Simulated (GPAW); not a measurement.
Entries from a set of simulations; values are calculated unless marked as measured.

```json
{"subject": "STM contrast on 2H-TiI2 monolayer", "lattice_ang": [[3.7655, -0.0, 0.0], [-1.8827, 3.261, 0.0], [0.0, 0.0, 17.6287]], "atoms": [["I", 0.3333, 0.6667, 0.3971], ["Ti", 0.0, 0.0, 0.5], ["I", 0.3333, 0.6667, 0.6029]], "method": "GPAW, PAW setups; slab in vacuum (and 1 further level or step)", "program": "GPAW 26.7.0", "settings_of_one_run": "mode pw, cutoff 400 eV, PBE, k mesh (9, 9), fermi-dirac smearing, smearing width 0.05 eV, nbands 160, dipole on, probe 4.8 Å, height 3.5 Å, vac 7 Å, STM (-2, -1, 1.5) V", "cost": "3 runs, 4.2 min in all on 1 thread of Arm Neoverse V2, shared host (the runs of this entry)", "notes": "The images are of Tersoff-Hamann type: an s-wave tip, no tip-sample forces, heights closer than in a microscope. The layer’s cell and atoms come from the relaxation; spin-orbit coupling and temperature are left out.", "results": {"work_function_both_faces_fermi_level_placed_in_the_gap_by_the_smearing": "3.38 eV", "ionisation_energy_from_the_upper_face_highest_filled_level_on_the_mesh": "3.68 eV", "electron_affinity_from_the_upper_face_lowest_empty_kohn_sham_level_on_the_mesh": "3.00 eV", "dipole_along_the_normal": "-1.0e-4 e Å, near the numerical noise", "corrugation_at_minus_2_v": "0.349 Å", "corrugation_at_minus_1_v": "0.344 Å", "corrugation_at_1p5_v": "0.105 Å"}}
```

[Logs are printed without paths, hosts, clocks, repeated set-up lines and the standing remarks that a program may print on its own settings, such as how far it seeks lower states.]

[Hosts, paths, dates, database ids (printed as entryN), source tags and the programs' standing remarks are cut or masked in the printed files.]
